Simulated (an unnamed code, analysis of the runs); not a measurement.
# A homologous series of junctions, from SiH2(OSiH2)1 chain with thiolate ends, between Au (111) faces with adatoms, part 2 of 4

Aim: the decay constant of the conductance with molecular length.

unnamed code; DFT PBE, plane waves, PAW; relaxation of a junction, electrodes held but for their tips (the session's first sound run).

So far. Step 2 (Relaxing the junction, 56 atoms, molecule siloxane 1 …): The largest force component on a free atom ends at 0.024 eV/Å, under the limit of 0.05. The apex atoms end 9.76 Å apart, and their nearest bridge atoms lie at 2.29 Å (Au–S) and 2.29 Å (Au–S).

## (3) Transmission between the leads, 56 atoms, molecule siloxane 1, thiolate ends, units 1

This step: DFT PBE, plane waves, PAW; transmission of a junction between electrodes (unnamed code).

The cell is now read as a scatterer between two semi-infinite leads, named by two sites one period apart. The scattering states in its self-consistent potential are matched to the leads' states at each energy. A mesh across the current samples the surface zone of the faces.

Contents of input.yaml:

```yaml
crystal:
  lattice:
    - [8.8246926292, 0.0, 0.0]
    - [4.4123463146, 7.6424079975, 0.0]
    - [0.0, 0.0, 23.7647266766]
  atoms:
    - { symbol: Au, position: [0.8333333335, 0.833333333, 0.0] }
    - { symbol: Au, position: [0.833333333, 0.166666667, 0.0] }
    - { symbol: Au, position: [0.833333333, 0.5, 0.0] }
    - { symbol: Au, position: [0.166666667, 0.833333333, 0.0] }
    - { symbol: Au, position: [0.1666666665, 0.166666667, 0.0] }
    - { symbol: Au, position: [0.166666667, 0.5, 0.0] }
    - { symbol: Au, position: [0.5, 0.833333333, 0.0] }
    - { symbol: Au, position: [0.5, 0.166666667, 0.0] }
    - { symbol: Au, position: [0.5, 0.5, 0.0] }
    - { symbol: Au, position: [0.9444444445, 0.944444444, 0.10106479] }
    - { symbol: Au, position: [0.944444444, 0.277777778, 0.10106479] }
    - { symbol: Au, position: [0.9444444445, 0.611111111, 0.10106479] }
    - { symbol: Au, position: [0.277777778, 0.944444444, 0.10106479] }
    - { symbol: Au, position: [0.277777778, 0.277777778, 0.10106479] }
    - { symbol: Au, position: [0.277777778, 0.611111111, 0.10106479] }
    - { symbol: Au, position: [0.6111111115, 0.944444444, 0.10106479] }
    - { symbol: Au, position: [0.611111111, 0.277777778, 0.10106479] }
    - { symbol: Au, position: [0.611111111, 0.611111111, 0.10106479] }
    - { symbol: Au, position: [0.0555555555, 0.055555556, 0.202129581] }
    - { symbol: Au, position: [0.0555555555, 0.388888889, 0.202129581] }
    - { symbol: Au, position: [0.055555556, 0.722222222, 0.202129581] }
    - { symbol: Au, position: [0.3888888885, 0.055555556, 0.202129581] }
    - { symbol: Au, position: [0.388888889, 0.388888889, 0.202129581] }
    - { symbol: Au, position: [0.388888889, 0.722222222, 0.202129581] }
    - { symbol: Au, position: [0.722222222, 0.055555556, 0.202129581] }
    - { symbol: Au, position: [0.722222222, 0.388888889, 0.202129581] }
    - { symbol: Au, position: [0.722222222, 0.722222222, 0.202129581] }
    - { symbol: Au, position: [0.5013398902, 0.5040994674, 0.2946704829] }
    - { symbol: S, position: [0.4445414088, 0.481583672, 0.3874311489] }
    - { symbol: Si, position: [0.6418866129, 0.5059271326, 0.4327215953] }
    - { symbol: O, position: [0.6013668783, 0.5, 0.5] }
    - { symbol: Si, position: [0.6478137455, 0.4940728674, 0.5672784047] }
    - { symbol: S, position: [0.4261250809, 0.518416328, 0.6125688511] }
    - { symbol: H, position: [0.6332491693, 0.6754786283, 0.4196441464] }
    - { symbol: H, position: [0.8194326415, 0.3565196978, 0.4192111267] }
    - { symbol: H, position: [0.8087277976, 0.3245213717, 0.5803558536] }
    - { symbol: H, position: [0.6759523393, 0.6434803022, 0.5807888733] }
    - { symbol: Au, position: [0.5054393576, 0.4959005326, 0.7053295171] }
    - { symbol: Au, position: [0.277777778, 0.277777778, 0.797870419] }
    - { symbol: Au, position: [0.277777778, 0.611111111, 0.797870419] }
    - { symbol: Au, position: [0.277777778, 0.944444444, 0.797870419] }
    - { symbol: Au, position: [0.611111111, 0.277777778, 0.797870419] }
    - { symbol: Au, position: [0.611111111, 0.611111111, 0.797870419] }
    - { symbol: Au, position: [0.6111111115, 0.944444444, 0.797870419] }
    - { symbol: Au, position: [0.944444444, 0.277777778, 0.797870419] }
    - { symbol: Au, position: [0.9444444445, 0.611111111, 0.797870419] }
    - { symbol: Au, position: [0.9444444445, 0.944444444, 0.797870419] }
    - { symbol: Au, position: [0.388888889, 0.388888889, 0.89893521] }
    - { symbol: Au, position: [0.388888889, 0.722222222, 0.89893521] }
    - { symbol: Au, position: [0.3888888885, 0.055555556, 0.89893521] }
    - { symbol: Au, position: [0.722222222, 0.388888889, 0.89893521] }
    - { symbol: Au, position: [0.722222222, 0.722222222, 0.89893521] }
    - { symbol: Au, position: [0.722222222, 0.055555556, 0.89893521] }
    - { symbol: Au, position: [0.0555555555, 0.388888889, 0.89893521] }
    - { symbol: Au, position: [0.055555556, 0.722222222, 0.89893521] }
    - { symbol: Au, position: [0.0555555555, 0.055555556, 0.89893521] }
kpoints:
  mp_grid: { grid: [4, 4, 1] }
scf:
  occupations: { method: fermi_dirac, width: 0.1 }
hamiltonian:
  xc: pbe
output:
  transmission: { leads: [[47, 8]], e_range: [-1.0, 1.0], de: 0.05, kmesh: [4, 4] }
  dos: { projected: true, e_range: [-5, 4] }
  write_potential: true
  write_density: true
  volumetric_format: npy
```

The run is started by

```console
$ dft run input.yaml --threads 16 --pin off --max-ram 61440MiB --backend cuda --events-out ev --progress --plain --runs-dir out
```

Numbers of over 12 decimals in the logs are rounded to 6 here.

Output:

```text
[...]
GPU FFT provider: cuFFT
GPU libraries: cuBLAS 13.8.1, cuFFT 12.4.0, cuSOLVER 12.3.2
[...]
Crystal: 56 atoms, lattice volume = 1602.738 Å³
Basis set: ecut = 420 eV, 31465 PW (Γ)
Bands: 554, of which v1, the nominal top of the filled ones, is band 462 counted from 1 (461 counted from 0)
Symmetry: 2 space group operations
[...]
k-points: 7 of 16 (time reversal used)
[...]
GPU buffer pool allocated for 576000 grid points (all kernels)
[...]
SCF iter   1: F=—  HF=-621721.795981 eV  |F-HF|=—  |Δ(HF+E_count)|=         —  Δρ=4.80e-3  dr2=8.71e0  ethr=1.77e-3  ⟨swp⟩=6.7  Hψ=15123  notcnv=0  defer=142
[...]
SCF iter  11: F=-621721.358534 eV  HF=-621721.358534 eV  |F-HF|=5.36e-9  |Δ(HF+E_count)|=   1.53e-8  Δρ=7.15e-7  dr2=1.07e-8  ethr=1.08e-11  ⟨swp⟩=13.3  Hψ=17522  notcnv=0
SCF 1 converged in 11 iterations: F = -621721.358534 eV  dr2 = 1.07e-8
[...]
transmission: 37 of 370 steps passed
transmission: 75 of 370 steps passed
[...]
transmission: 370 of 370 steps passed
WARN: The output density's exchange-correlation potential varies sharply where the density is thin. Do not read a vacuum level from v_tot or v_xc, or from such a field of the output density. On a cell that repeats whose density bears no net charge and no dipole along the vacuum's axis use v_es (v_loc + v_h of the components); under efield.dipole_correction with no amplitude use v_es + v_field, which holds any externa [...]
SCF converged after 11 iterations
Free energy (F): -621721.358534 eV
[...]
Internal energy: -621720.734772 eV  (E = F + TS)
E sigma→0 (E₀):  -621721.046653 eV
Entropy (-TS):   -0.623762 eV (-11.139 meV/atom)
Fermi energy:    7.993094 eV
[...]
--- Band table (eV; the first three rows and the last of 7) ---
  k-point 0: bands = [... 458 lower, 6.7798, 7.3868, 7.5228, 7.6121, 7.8511, 8.1280, 8.1485, 8.1644, ... 88 higher]
  k-point 1: bands = [... 458 lower, 7.4671, 7.5429, 7.6637, 7.7176, 7.7914, 7.8308, 7.8990, 8.6297, ... 88 higher]
  k-point 2: bands = [... 458 lower, 7.8563, 7.9581, 8.1188, 8.1848, 8.2241, 8.2421, 8.2480, 8.3858, ... 88 higher]
  k-point 6: bands = [... 458 lower, 7.8845, 7.9024, 8.0664, 8.2214, 8.2954, 8.3412, 8.6118, 8.7085, ... 88 higher]
--- Transmission ---
  basis      : 595 plane waves across, 37 finite elements along
  points     : 10, standing for a mesh of 4 x 4
  on the GPU : 10 of these points
  energies   : 41 from -1.000000 to 1.000000 eV about the Fermi level, 0.050000 eV apart; the leads are filled to 0.000000 eV, and channels, transmission and decay are at 0.000000 eV
  crystal 0  : Au9, at the sites [47, 8], period 2.4018 Å, over 12.01 Å; its Hamiltonian steps by up to 37.9 meV: too much for a lead, lay more layers or, if its atoms are ordered, name the step of that order
    offset         : up to 0.0000 Å between an atom of the period and one for which it stands
    channels       : 7.437500e0 a spin
    conductance    : none, the energies end too early or step too widely for 300 K: set another output.transmission.e_range or a lower de, or, where they end at an eighth of basis.ecutwfc, a higher one
  junction   : crystal 0 to crystal 0, 0.50 to 21.87 Å
    transmission   : 2.047378e-3 a spin
[...]
```

It took 61 s on 1 × NVIDIA GB200 with 16 threads of Arm Neoverse V2, shared host; peak memory 16 GiB.

Numbers from this step:

* energy at zero smearing: -621721.0467 eV
* transmission at the energy nearest the Fermi level, one spin: 0.002047
* step of the lead's Hamiltonian: 37.9 meV
* channels of the bulk lead, one spin, mean over the mesh: 7.438

The transmission, one spin by energy, zero at the Fermi level:

| energy (eV) | transmission, one spin |
| --- | --- |
| -1.000 | 0.0186 |
| -0.950 | 0.0146 |
| -0.850 | 0.00941 |
| -0.800 | 0.00776 |
| -0.700 | 0.00569 |
| -0.650 | 0.00520 |
| -0.600 | 0.00537 |
| -0.500 | 0.0131 |
| -0.450 | 0.0361 |
| -0.400 | 0.0797 |
| -0.300 | 0.0252 |
| -0.250 | 0.0116 |
| -0.150 | 0.0104 |
| -0.100 | 0.0176 |
| -0.050 | 0.00233 |
| 0.000 | 0.00205 |
| 0.050 | 0.00169 |
| 0.100 | 0.00158 |
| 0.150 | 0.0015 |
| 0.250 | 0.00127 |
| 0.300 | 0.00159 |
| 0.400 | 0.0140 |
| 0.450 | 0.00731 |
| 0.500 | 8.3e-4 |
| 0.600 | 7.0e-4 |
| 0.650 | 6.9e-4 |
| 0.700 | 6.9e-4 |
| 0.800 | 7.1e-4 |
| 0.850 | 7.2e-4 |
| 0.950 | 7.6e-4 |
| 1.000 | 7.8e-4 |

Table of open channels of the lead, one spin by energy, zero at the Fermi level:

```
energy (eV)  open channels of the lead, one spin
     -1.000                                 5.69
     -0.950                                 5.69
     -0.850                                 5.69
     -0.800                                 5.69
     -0.700                                 5.69
     -0.650                                 5.62
     -0.600                                 5.81
     -0.500                                 5.81
     -0.450                                 5.81
     -0.400                                 5.81
     -0.300                                 6.56
     -0.250                                 7.31
     -0.150                                 7.69
     -0.100                                 7.69
     -0.050                                 7.69
      0.000                                 7.44
      0.050                                 7.69
      0.100                                 7.69
      0.150                                 7.69
      0.250                                 7.69
      0.300                                 7.31
      0.400                                 7.31
      0.450                                 7.31
      0.500                                 7.31
      0.600                                 7.31
      0.650                                 7.31
      0.700                                 7.31
      0.800                                 7.31
      0.850                                 7.31
      0.950                                 7.31
      1.000                                 7.31
```

The planar mean of the electrostatic potential energy, less the Fermi level by z:

```
z (Å)  planar mean of the electrostatic potential energy, less the Fermi level (eV)
    0                                                                         -16.2
    1                                                                       -0.0699
    2                                                                         -12.3
    3                                                                         -8.26
    4                                                                         -2.99
    5                                                                         -14.6
    6                                                                          2.36
    7                                                                          3.01
    8                                                                          5.06
    9                                                                          4.11
   10                                                                          2.88
   11                                                                          4.89
   12                                                                          4.84
   13                                                                          4.28
   14                                                                          3.10
   15                                                                          4.41
   16                                                                          4.54
   17                                                                          3.01
   18                                                                         0.392
   19                                                                         -15.9
   20                                                                      -0.00362
   21                                                                         -13.2
   22                                                                         -7.25
   23                                                                         -4.09
```

The transmission at the computed energy nearest the Fermi level is 0.00205. The value hangs on where a semilocal functional puts the molecule's levels, which is known only roughly. The lead's Hamiltonian steps by 37.9 meV, which the program calls too much for a lead.

## (4) Conductance and thermopower from T(E), 56 atoms

This step: Landauer integrals over the computed T(E), interpolated linearly between its energies (analysis of the runs above).

Conductance and thermopower are moments of T(E) over the thermal window; sliding the window along E stands for a gate that leaves T(E) rigid.

This step gave:

| Quantity | Value |
| --- | --- |
| conductance at 300 K, interpolated from T(E) | 0.002851 G₀ |
| thermopower at 300 K | 100.0 μV/K |
| Lorenz number over L0 | 1.455 |

T(E) held rigid; rough near sharp steps of T(E). Table of conductance at 300 K by shift of the leads' level:

shift of the leads' level (eV), conductance at 300 K (G₀) and a bar:
```
   -0.650     0.0056 ###
   -0.600     0.0064 ###
   -0.550     0.0100 #####
   -0.500     0.0202 ##########
   -0.450     0.0399 #####################
   -0.400     0.0568 ##############################
   -0.350     0.0501 ##########################
   -0.300     0.0308 ################
   -0.250     0.0163 ########
   -0.200     0.0106 #####
   -0.150     0.0110 ######
   -0.100     0.0109 #####
   -0.050     0.0062 ###
    0.000     0.0029 #
    0.050     0.0019 #
    0.100     0.0016 
    0.150     0.0015 
    0.200     0.0014 
    0.250     0.0016 
    0.300     0.0024 #
    0.350     0.0052 ##
    0.400     0.0084 ####
    0.450     0.0067 ###
    0.500     0.0030 #
    0.550     0.0012 
    0.600     0.0008 
    0.650     0.0007
```

T(E) held rigid; rough near sharp steps of T(E). Thermopower at 300 K against shift of the leads' level:

shift of the leads' level (eV), thermopower at 300 K (μV/K) and a bar from the least value:
```
   -0.650         -8 ############
   -0.600        -50 #######
   -0.550        -98 #
   -0.500       -106 
   -0.450        -70 ####
   -0.400        -14 ###########
   -0.350         41 ##################
   -0.300         80 #######################
   -0.250         89 ########################
   -0.200         37 ##################
   -0.150         -6 ############
   -0.100         34 #################
   -0.050        102 ##########################
    0.000        100 ##########################
    0.050         47 ###################
    0.100         19 ################
    0.150          9 ##############
    0.200         -4 #############
    0.250        -45 ########
    0.300       -101 #
    0.350        -90 ##
    0.400        -15 ###########
    0.450         65 #####################
    0.500        136 ##############################
    0.550        126 #############################
    0.600         46 ###################
    0.650         10 ##############
```

The two levels move by half the bias each and T(E) is held rigid. The current from the zero-bias T(E) by bias:

| bias (V) | current from the zero-bias T(E) (μA) |
| --- | --- |
| 0.000 | 0 |
| 0.100 | 0.0252 |
| 0.200 | 0.0659 |
| 0.300 | 0.116 |
| 0.400 | 0.162 |
| 0.500 | 0.218 |
| 0.600 | 0.314 |
| 0.700 | 0.484 |
| 0.800 | 0.726 |
| 0.900 | 0.950 |
| 1.000 | 1.08 |
| 1.100 | 1.15 |
| 1.200 | 1.18 |
| 1.300 | 1.20 |
| 1.400 | 1.23 |

By hand, Mott's formula: S = −(π²k²T/3e) d ln T/dE, and π²k²T/3e = 7.33 μV/K × eV at 300 K. The computed T is 0.00233 at -0.050 eV and 0.00169 at +0.050 eV, so d ln T/dE ≈ -3.20 per eV and S ≈ 23.4 μV/K, against 100 from the integrals. The two differ since ln T is not straight over the thermal window.

The thermopower is 100 μV/K. The Lorenz ratio is 1.46, where the Wiedemann-Franz law gives 1. These values rest on a semilocal level alignment and on the mesh across the current. Moving the level by up to 0.1 eV either way gives 19 to 102 μV/K.

(Part 2 of 4 ends here.)

[Logs are printed without paths, hosts, clocks, repeated set-up lines and the standing remarks that a program may print on its own settings, such as how far it seeks lower states.]

[Hosts, paths, dates, database ids (printed as entryN), source tags and the programs' standing remarks are cut or masked in the printed files.]
